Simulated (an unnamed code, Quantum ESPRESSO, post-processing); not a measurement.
# 1T-TiSe2, layer by layer, part 5 of 8

What does each added layer of 1T-TiSe2 bring in screening, and what does it do to the gap?

Quantum ESPRESSO 7.5; plane-wave DFT, PBE, GBRV ultrasoft pseudopotentials; geometry by the unnamed code with PAW datasets.

So far. Step 10 (SCF with pw.x, 2 layers: no field): By band count these two levels touch or overlap: there is no gap, and they are no band edges. Step 12 (Self-consistent run, 2 layers: field 0.1 V/Å): By band count these two levels touch or overlap: there is no gap, and they are no band edges.

## 13. Potential by pp.x, 2 layers

The input, n2.f1.pot.in:

```
&inputpp
  prefix = 'n2.f1'
  outdir = './out'
  filplot = 'n2.f1.pot.dat'
  plot_num = 11
/
```

Started as:

```sh
> OMP_NUM_THREADS=1 mpirun -n 8 pp.x -in n2.f1.pot.in > n2.f1.pot.out
```

This step gave:

```
slope of the potential above                                          : 0.1000 eV/Å
upper vacuum line continued to the top atoms, over the Fermi level    : 5.238 eV
slope of the potential below                                          : 0.09997 eV/Å
lower vacuum line continued to the bottom atoms, over the Fermi level : 5.454 eV
```

The slope in the vacuum is 0.100 eV/Å for an applied 0.10 V/Å, as it should be.

## 14. Band structure, 2 layers: no field

The input, n2.f0.bands.in:

```
&control
  prefix = 'n2.f0.bands'
  outdir = './out'
  pseudo_dir = './pseudo'
  calculation = 'bands'
  tefield = .true.
  dipfield = .true.
/
&system
  ibrav = 0
  nat = 6
  ntyp = 2
  ecutwfc = 40
  ecutrho = 200
  occupations = 'smearing'
  smearing = 'fd'
  degauss = 0.004
  edir = 3
  emaxpos = 0.97
  eopreg = 0.04
  eamp = 0.0
  nbnd = 28
/
&electrons
  conv_thr = 1e-07
  mixing_beta = 0.4
  electron_maxstep = 120
  mixing_mode = 'local-TF'
/
ATOMIC_SPECIES
  Se  78.9710  se_pbe_v1.uspp.F.UPF
  Ti  47.8670  ti_pbe_v1.4.uspp.F.UPF
CELL_PARAMETERS angstrom
  3.47848840768677 0.00000000000000 0.00000000000000
  -1.73924420384338 3.01245932782642 0.00000000000000
  0.00000000000000 0.00000000000000 27.10987518240000
ATOMIC_POSITIONS crystal
  Se  0.666666666667 0.333333333333 0.332858666604
  Ti  -0.000000000000 -0.000000000000 0.390870119613
  Se  0.333333333333 0.666666666667 0.448131398184
  Se  0.666666666667 0.333333333333 0.551868602418
  Ti  0.000000000000 0.000000000000 0.609129879069
  Se  0.333333333333 0.666666666667 0.667141334112
K_POINTS crystal_b
4
  0.0000000000 0.0000000000 0.0000000000 12
  0.5000000000 0.0000000000 0.0000000000 12
  0.3333333333 0.3333333333 0.0000000000 12
  0.0000000000 0.0000000000 0.0000000000 1
```

Started as:

```sh
> cp -r out/n2.f0.save out/n2.f0.bands.save
> cp out/n2.f0.xml out/n2.f0.bands.xml
> OMP_NUM_THREADS=1 mpirun -n 8 pw.x -nk 8 -in n2.f0.bands.in > n2.f0.bands.out
```

What it wrote:

```text
[banner, memory and clock lines left out]
Program PWSCF v.7.5 starts

          URL

     Presently no symmetry can be used with electric field

     Atomic positions and unit cell read from directory:
     ./out/n2.f0.bands.save/

     G-vector sticks info

     bravais-lattice index     =            0
     lattice parameter (alat)  =       6.5734  a.u.
     unit-cell volume          =    1917.0607 (a.u.)^3
     number of atoms/cell      =            6
     number of atomic types    =            2
     number of electrons       =        48.00
     number of Kohn-Sham states=           28
     kinetic-energy cutoff     =      40.0000  Ry
     charge density cutoff     =     200.0000  Ry
     Exchange-correlation=  SLA  PW   PBX  PBC
                           (   1   4   3   4   0   0   0)

     celldm(1)=   6.573390  celldm(2)=   0.000000  celldm(3)=   0.000000
     celldm(4)=   0.000000  celldm(5)=   0.000000  celldm(6)=   0.000000

     crystal axes: (cart. coord. in units of alat)
               a(1) = (   1.000000   0.000000   0.000000 )
               a(2) = (  -0.500000   0.866025   0.000000 )
               a(3) = (   0.000000   0.000000   7.793579 )

     reciprocal axes: (cart. coord. in units 2 pi/alat)
               b(1) = (  1.000000  0.577350 -0.000000 )
               b(2) = (  0.000000  1.154701  0.000000 )
               b(3) = (  0.000000 -0.000000  0.128311 )

     PseudoPot. # 1 for Se read from file:
     ./pseudo/se_pbe_v1.uspp.F.UPF
     Pseudo is Ultrasoft + core correction, Zval =  6.0
     Generated by new atomic code, or converted to UPF format
     Using radial grid of  877 points,  6 beta functions with:
                l(1) =   0
                l(2) =   0
                l(3) =   1
                l(4) =   1
                l(5) =   2
                l(6) =   2
     Q(r) pseudized with  8 coefficients,  rinner =    1.300   1.300   1.300
                                                       1.300   1.300

     PseudoPot. # 2 for Ti read from file:
     ./pseudo/ti_pbe_v1.4.uspp.F.UPF
     Pseudo is Ultrasoft + core correction, Zval = 12.0
     Generated by new atomic code, or converted to UPF format
     Using radial grid of  851 points,  6 beta functions with:
                l(1) =   0
                l(2) =   0
                l(3) =   1
                l(4) =   1
                l(5) =   2
                l(6) =   2
     Q(r) pseudized with  6 coefficients,  rinner =    1.000   1.000   1.000
                                                       1.000   1.000

     atomic species   valence    mass     pseudopotential
     Se                6.00    78.97100     Se( 1.00)
     Ti               12.00    47.86700     Ti( 1.00)

     No symmetry found

   Cartesian axes

     site n.     atom                  positions (alat units)
         1        Se     tau(   1) = (   0.5000000   0.2886751   2.5941604  )
         2        Ti     tau(   2) = (   0.0000000   0.0000000   3.0462773  )
         3        Se     tau(   3) = (  -0.0000000   0.5773503   3.4925476  )
         4        Se     tau(   4) = (   0.5000000   0.2886751   4.3010317  )
         5        Ti     tau(   5) = (   0.0000000   0.0000000   4.7473020  )
         6        Se     tau(   6) = (  -0.0000000   0.5773503   5.1994189  )

     number of k points=    37  Fermi-Dirac smearing, width (Ry)=  0.0040
                       cart. coord. in units 2pi/alat
        k(    1) = (   0.0000000   0.0000000   0.0000000), wk =   0.0540541
        k(    2) = (   0.0416667   0.0240563   0.0000000), wk =   0.0540541
        k(    3) = (   0.0833333   0.0481125   0.0000000), wk =   0.0540541
        k(    4) = (   0.1250000   0.0721688   0.0000000), wk =   0.0540541
        k(    5) = (   0.1666667   0.0962250   0.0000000), wk =   0.0540541
        k(    6) = (   0.2083333   0.1202813   0.0000000), wk =   0.0540541
        k(    7) = (   0.2500000   0.1443376   0.0000000), wk =   0.0540541
        k(    8) = (   0.2916667   0.1683938   0.0000000), wk =   0.0540541
        k(    9) = (   0.3333333   0.1924501   0.0000000), wk =   0.0540541
        k(   10) = (   0.3750000   0.2165064   0.0000000), wk =   0.0540541
        k(   11) = (   0.4166667   0.2405626   0.0000000), wk =   0.0540541
        k(   12) = (   0.4583333   0.2646189   0.0000000), wk =   0.0540541
        k(   13) = (   0.5000000   0.2886751   0.0000000), wk =   0.0540541
        k(   14) = (   0.4861111   0.3127314   0.0000000), wk =   0.0540541
        k(   15) = (   0.4722222   0.3367877   0.0000000), wk =   0.0540541
        k(   16) = (   0.4583333   0.3608439   0.0000000), wk =   0.0540541
        k(   17) = (   0.4444444   0.3849002   0.0000000), wk =   0.0540541
        k(   18) = (   0.4305556   0.4089564   0.0000000), wk =   0.0540541
        k(   19) = (   0.4166667   0.4330127   0.0000000), wk =   0.0540541
        k(   20) = (   0.4027778   0.4570690   0.0000000), wk =   0.0540541
        k(   21) = (   0.3888889   0.4811252   0.0000000), wk =   0.0540541
        k(   22) = (   0.3750000   0.5051815   0.0000000), wk =   0.0540541
        k(   23) = (   0.3611111   0.5292377   0.0000000), wk =   0.0540541
        k(   24) = (   0.3472222   0.5532940   0.0000000), wk =   0.0540541
        k(   25) = (   0.3333333   0.5773503   0.0000000), wk =   0.0540541
        k(   26) = (   0.3055556   0.5292377   0.0000000), wk =   0.0540541
        k(   27) = (   0.2777778   0.4811252   0.0000000), wk =   0.0540541
        k(   28) = (   0.2500000   0.4330127   0.0000000), wk =   0.0540541
        k(   29) = (   0.2222222   0.3849002   0.0000000), wk =   0.0540541
        k(   30) = (   0.1944444   0.3367877   0.0000000), wk =   0.0540541
        k(   31) = (   0.1666667   0.2886751   0.0000000), wk =   0.0540541
        k(   32) = (   0.1388889   0.2405626   0.0000000), wk =   0.0540541
        k(   33) = (   0.1111111   0.1924501   0.0000000), wk =   0.0540541
        k(   34) = (   0.0833333   0.1443376   0.0000000), wk =   0.0540541
        k(   35) = (   0.0555556   0.0962250   0.0000000), wk =   0.0540541
        k(   36) = (   0.0277778   0.0481125   0.0000000), wk =   0.0540541
        k(   37) = (   0.0000000   0.0000000   0.0000000), wk =   0.0540541

     Dense  grid:    91617 G-vectors     FFT dimensions: (  30,  30, 240)

     Smooth grid:    65433 G-vectors     FFT dimensions: (  27,  27, 216)

     Check: negative core charge=   -0.000001

     The potential is recalculated from file :
     ./out/n2.f0.bands.save/charge-density

     negative rho (up, down):  6.245E-03 0.000E+00

     Adding external electric field

     Computed dipole along edir(3) :
        Dipole               -0.0000 Ry au,         -0.0000 Debye
[...]
-11.7969 -11.6177 -11.4789 -11.4463  -4.5735  -4.5590  -3.7329  -3.3204
    -2.1661  -2.0608  -1.6791  -1.5552  -1.5211  -0.8335  -0.4073  -0.1724
     0.5758   0.7361   2.2174   2.2186

          k = 0.4861 0.3127 0.0000 (  8140 PWs)   bands (ev):

   -56.7838 -56.7838 -33.1113 -33.1113 -33.0318 -33.0318 -33.0042 -33.0041
   -11.7937 -11.6151 -11.4771 -11.4452  -4.5653  -4.5501  -3.7288  -3.3189
    -2.1649  -2.0575  -1.6919  -1.5990  -1.4832  -0.8405  -0.4841  -0.2558
     0.6375   0.7947   2.2189   2.2195

          k = 0.4722 0.3368 0.0000 (  8162 PWs)   bands (ev):

   -56.7838 -56.7838 -33.1106 -33.1105 -33.0333 -33.0333 -33.0040 -33.0040
   -11.7842 -11.6074 -11.4716 -11.4419  -4.5408  -4.5236  -3.7164  -3.3145
    -2.1617  -2.0480  -1.7292  -1.6582  -1.4416  -0.8642  -0.6737  -0.4529
     0.7725   0.9338   2.2224   2.2235

          k = 0.4583 0.3608 0.0000 (  8158 PWs)   bands (ev):

   -56.7837 -56.7837 -33.1093 -33.1093 -33.0358 -33.0357 -33.0038 -33.0038
   -11.7687 -11.5951 -11.4627 -11.4365  -4.5002  -4.4797  -3.6962  -3.3078
    -2.1586  -2.0347  -1.7884  -1.7171  -1.4125  -0.9588  -0.8650  -0.6993
     0.9248   1.1004   2.2286   2.2313

          k = 0.4444 0.3849 0.0000 (  8162 PWs)   bands (ev):

   -56.7836 -56.7836 -33.1075 -33.1075 -33.0391 -33.0390 -33.0036 -33.0036
   -11.7479 -11.5792 -11.4508 -11.4291  -4.4438  -4.4188  -3.6690  -3.2999
    -2.1593  -2.0247  -1.8646  -1.7734  -1.3992  -1.2097  -0.9604  -0.9336
     1.0743   1.2659   2.2393   2.2414

          k = 0.4306 0.4090 0.0000 (  8154 PWs)   bands (ev):

   -56.7835 -56.7835 -33.1052 -33.1052 -33.0431 -33.0431 -33.0033 -33.0032
   -11.7226 -11.5610 -11.4363 -11.4198  -4.3721  -4.3414  -3.6360  -3.2918
    -2.1714  -2.0528  -1.9339  -1.8292  -1.4603  -1.4044  -1.2084  -1.0026
     1.2163   1.4195   2.2509   2.2553

          k = 0.4167 0.4330 0.0000 (  8162 PWs)   bands (ev):

   -56.7833 -56.7833 -33.1026 -33.1025 -33.0478 -33.0478 -33.0029 -33.0029
   -11.6937 -11.5423 -11.4198 -11.4086  -4.2858  -4.2485  -3.5988  -3.2850
    -2.2119  -2.1814  -1.9620  -1.8899  -1.6545  -1.4437  -1.3928  -1.0826
     1.3510   1.5579   2.2554   2.2755

          k = 0.4028 0.4571 0.0000 (  8164 PWs)   bands (ev):

   -56.7832 -56.7832 -33.0995 -33.0995 -33.0529 -33.0529 -33.0026 -33.0026
   -11.6625 -11.5251 -11.4023 -11.3956  -4.1857  -4.1410  -3.5600  -3.2808
    -2.3816  -2.3146  -2.0091  -1.9460  -1.7486  -1.5479  -1.4475  -1.1696
     1.4800   1.6809   2.2511   2.2947

          k = 0.3889 0.4811 0.0000 (  8168 PWs)   bands (ev):

   -56.7830 -56.7830 -33.0960 -33.0960 -33.0584 -33.0583 -33.0022 -33.0022
   -11.6304 -11.5115 -11.3846 -11.3814  -4.0731  -4.0208  -3.5230  -3.2799
    -2.6124  -2.4912  -2.0856  -1.9707  -1.7637  -1.6076  -1.4860  -1.2574
     1.6046   1.7884   2.2369   2.2944

          k = 0.3750 0.5052 0.0000 (  8164 PWs)   bands (ev):

   -56.7829 -56.7829 -33.0922 -33.0922 -33.0639 -33.0639 -33.0019 -33.0019
   -11.5988 -11.5032 -11.3681 -11.3668  -3.9498  -3.8909  -3.4931  -3.2820
    -2.8411  -2.7029  -2.1610  -1.9639  -1.7530  -1.6481  -1.5110  -1.3392
     1.7254   1.8788   2.2142   2.2515

          k = 0.3611 0.5292 0.0000 (  8166 PWs)   bands (ev):

   -56.7828 -56.7828 -33.0882 -33.0882 -33.0694 -33.0694 -33.0017 -33.0017
   -11.5692 -11.5016 -11.3542 -11.3538  -3.8191  -3.7577  -3.4790  -3.2844
    -3.0437  -2.9125  -2.2210  -1.9351  -1.7412  -1.6950  -1.5133  -1.4083
     1.8415   1.9477   2.1851   2.1908

          k = 0.3472 0.5533 0.0000 (  8168 PWs)   bands (ev):

   -56.7827 -56.7827 -33.0839 -33.0839 -33.0746 -33.0746 -33.0015 -33.0015
   -11.5430 -11.5074 -11.3446 -11.3445  -3.6880  -3.6396  -3.4991  -3.2767
    -3.1903  -3.0941  -2.2593  -1.8936  -1.7421  -1.7393  -1.5010  -1.4587
     1.9476   1.9893   2.1314   2.1506

          k = 0.3333 0.5774 0.0000 (  8184 PWs)   bands (ev):

   -56.7827 -56.7827 -33.0798 -33.0798 -33.0791 -33.0791 -33.0015 -33.0014
   -11.5216 -11.5216 -11.3410 -11.3410  -3.5860  -3.5860  -3.5617  -3.2399
    -3.2398  -3.2074  -2.2724  -1.8676  -1.7544  -1.7544  -1.4855  -1.4855
     2.0022   2.0063   2.1130   2.1130

          k = 0.3056 0.5292 0.0000 (  8161 PWs)   bands (ev):

   -56.7828 -56.7828 -33.0871 -33.0871 -33.0702 -33.0701 -33.0017 -33.0017
   -11.5784 -11.4987 -11.3578 -11.3577  -3.7557  -3.7046  -3.5022  -3.3124
    -3.0552  -2.9380  -2.2237  -1.9124  -1.8450  -1.6084  -1.4723  -1.4653
     1.9168   1.9604   2.0527   2.2631

          k = 0.2778 0.4811 0.0000 (  8175 PWs)   bands (ev):

   -56.7832 -56.7832 -33.0914 -33.0914 -33.0607 -33.0607 -33.0027 -33.0026
   -11.6797 -11.5168 -11.4099 -11.4062  -3.8265  -3.8027  -3.5256  -3.3155
    -2.7228  -2.5722  -2.0965  -2.0125  -1.9222  -1.5194  -1.3744  -1.3568
     1.8195   1.8628   2.0187   2.2717

          k = 0.2500 0.4330 0.0000 (  8191 PWs)   bands (ev):

   -56.7839 -56.7838 -33.0916 -33.0915 -33.0515 -33.0515 -33.0043 -33.0042
   -11.8290 -11.6060 -11.4939 -11.4625  -3.7722  -3.7641  -3.5063  -3.2729
    -2.3712  -2.2450  -2.2026  -1.9110  -1.8679  -1.6017  -1.1771  -1.1126
     1.7340   1.7350   1.9819   2.2461

          k = 0.2222 0.3849 0.0000 (  8205 PWs)   bands (ev):

   -56.7848 -56.7848 -33.0874 -33.0874 -33.0428 -33.0428 -33.0066 -33.0065
   -12.0212 -11.7647 -11.6012 -11.5209  -3.6750  -3.5907  -3.3464  -3.1748
    -2.5068  -2.0340  -1.9297  -1.8048  -1.6771  -1.5918  -0.9556  -0.8242
     1.5925   1.6440   1.9440   2.2192

          k = 0.1944 0.3368 0.0000 (  8195 PWs)   bands (ev):

   -56.7860 -56.7860 -33.0792 -33.0792 -33.0348 -33.0348 -33.0094 -33.0094
   -12.2421 -11.9638 -11.7226 -11.5910  -3.6142  -3.3382  -3.0478  -2.9941
    -2.6954  -2.0462  -1.7380  -1.5392  -1.4003  -1.3841  -0.7296  -0.5238
     1.4654   1.5536   1.9223   2.1726

          k = 0.1667 0.2887 0.0000 (  8185 PWs)   bands (ev):

   -56.7874 -56.7873 -33.0678 -33.0678 -33.0277 -33.0277 -33.0127 -33.0127
   -12.4732 -12.1798 -11.8493 -11.6710  -3.6419  -3.1339  -2.9556  -2.7005
    -2.4158  -2.1394  -1.5059  -1.3171  -1.0866  -1.0811  -0.5375  -0.2290
     1.3786   1.4853   1.9349   2.1119

          k = 0.1389 0.2406 0.0000 (  8185 PWs)   bands (ev):

   -56.7888 -56.7888 -33.0544 -33.0544 -33.0218 -33.0218 -33.0160 -33.0160
   -12.6969 -12.3931 -11.9728 -11.7546  -3.8029  -3.0770  -2.8520  -2.4490
    -1.9313  -1.8723  -1.3369  -1.1670  -0.7574  -0.7082  -0.4000   0.0300
     1.3370   1.4532   1.9880   2.0574

          k = 0.1111 0.1925 0.0000 (  8225 PWs)   bands (ev):

   -56.7902 -56.7902 -33.0404 -33.0404 -33.0201 -33.0201 -33.0161 -33.0161
   -12.8982 -12.5877 -12.0853 -11.8344  -4.0146  -3.1666  -2.6344  -2.2362
    -1.5405  -1.4637  -1.0308  -0.9655  -0.5645  -0.3037  -0.2026   0.2133
     1.3282   1.4506   2.0218   2.0336

          k = 0.0833 0.1443 0.0000 (  8249 PWs)   bands (ev):

   -56.7914 -56.7914 -33.0274 -33.0274 -33.0229 -33.0228 -33.0125 -33.0125
   -13.0657 -12.7510 -12.1799 -11.9039  -4.2095  -3.3040  -2.3546  -1.9794
    -1.3927  -1.3791  -0.6467  -0.4864  -0.3859   0.0607   0.1543   0.3339
     1.3350   1.4564   1.9678   1.9687

          k = 0.0556 0.0962 0.0000 (  8271 PWs)   bands (ev):

   -56.7924 -56.7923 -33.0252 -33.0252 -33.0169 -33.0168 -33.0098 -33.0098
   -13.1910 -12.8738 -12.2513 -11.9575  -4.3600  -3.4252  -2.0408  -1.7168
    -1.3974  -1.3628  -0.8275   0.0425   0.2402   0.2703   0.5382   0.6141
     1.3450   1.4523   1.7832   1.8277

          k = 0.0278 0.0481 0.0000 (  8269 PWs)   bands (ev):

   -56.7930 -56.7930 -33.0267 -33.0267 -33.0100 -33.0100 -33.0082 -33.0082
   -13.2683 -12.9499 -12.2957 -11.9912  -4.4541  -3.5047  -1.7126  -1.5049
    -1.4121  -1.3734  -1.0856   0.0380   0.7758   0.8515   0.9129   0.9714
     1.3523   1.4148   1.5299   1.5995

          k = 0.0000 0.0000 0.0000 (  8275 PWs)   bands (ev):

   -56.7932 -56.7932 -33.0272 -33.0272 -33.0076 -33.0076 -33.0076 -33.0076
   -13.2945 -12.9757 -12.3107 -12.0027  -4.4860  -3.5321  -1.4186  -1.4186
    -1.3958  -1.3799  -1.3799  -0.0019   1.2155   1.2155   1.2429   1.2429
     1.2540   1.2540   1.3593   1.3593

     XML data file, pseudopotentials, collected wavefunctions

[key lines of the parts left out:]
Dipole field         -0.0000 Ry au,
```

Numbers from this step:

| Item | Value |
| --- | --- |
| dipole along the normal | 0 e·Å |
| valence top, on the run's zero | 1.243 eV |
| conduction bottom, on the run's zero | 0.5758 eV |

Band numbers count within the set of bands kept for display. The electronic bands at the labelled points (eV, zero at the Fermi level; # counts the bands kept):

| point | #9 | #10 | #11 | #12 | #13 | #14 | #15 | #16 |
| --- | --- | --- | --- | --- | --- | --- | --- | --- |
| Γ | 0.52 | 0.52 | 0.55 | 0.55 | 0.56 | 0.56 | 0.67 | 0.67 |
| halfway | -1.40 | -0.87 | -0.80 | -0.72 | 0.27 | 0.39 | 1.49 | 1.52 |
| M | -2.21 | -1.53 | -1.10 | -0.87 | -0.12 | 0.04 | 1.52 | 1.53 |
| halfway | -2.35 | -2.14 | -2.09 | -1.78 | 0.66 | 0.86 | 1.56 | 1.58 |
| K | -2.45 | -2.45 | -2.18 | -2.18 | 1.31 | 1.31 | 1.42 | 1.42 |
| halfway | -1.78 | -1.77 | -1.23 | -0.92 | 0.69 | 0.79 | 1.24 | 1.42 |
| Γ | 0.52 | 0.52 | 0.55 | 0.55 | 0.56 | 0.56 | 0.67 | 0.67 |

By band count these two levels touch or overlap: there is no gap, and they are no band edges.

## 15. Polarisability from the dipole between 0 and 0.1 V/A, 2 layers

Read from the output:

* polarisability a cell: 9.357 Å³
* sheet polarisability 4πα/A: 11.22 Å

Change of the potential energy, second field less first against z:

z (Å), change of the potential energy, second field less first (eV) and a bar from the least value:
```
        0     -0.397 ######
        1     -0.694 
        2     -0.594 ##
        3     -0.494 ####
        4     -0.394 #######
        5     -0.294 #########
        6     -0.194 ###########
        7     -0.099 #############
        8     -0.028 ##############
        9     -0.007 ###############
       10     -0.006 ###############
       11     -0.003 ###############
       12     -0.002 ###############
       13     -0.002 ###############
       14      0.001 ###############
       15      0.002 ###############
       16      0.003 ###############
       17      0.006 ###############
       18      0.006 ###############
       19      0.023 ################
       20      0.090 #################
       21      0.185 ###################
       22      0.284 #####################
       23      0.384 #######################
       24      0.484 ##########################
       25      0.584 ############################
       26      0.684 ##############################
```

[end of part 5 of 8]

[Logs are printed without paths, hosts, clocks, repeated set-up lines and the standing remarks that a program may print on its own settings, such as how far it seeks lower states.]

[Hosts, paths, dates, database ids (printed as entryN), source tags and the programs' standing remarks are cut or masked in the printed files.]

[Maps of the electrostatic potential energy from the unnamed code leave out the sawtooth potential of an applied field or a dipole correction, so their vacuum need not be flat; planar profiles and work functions include it.]
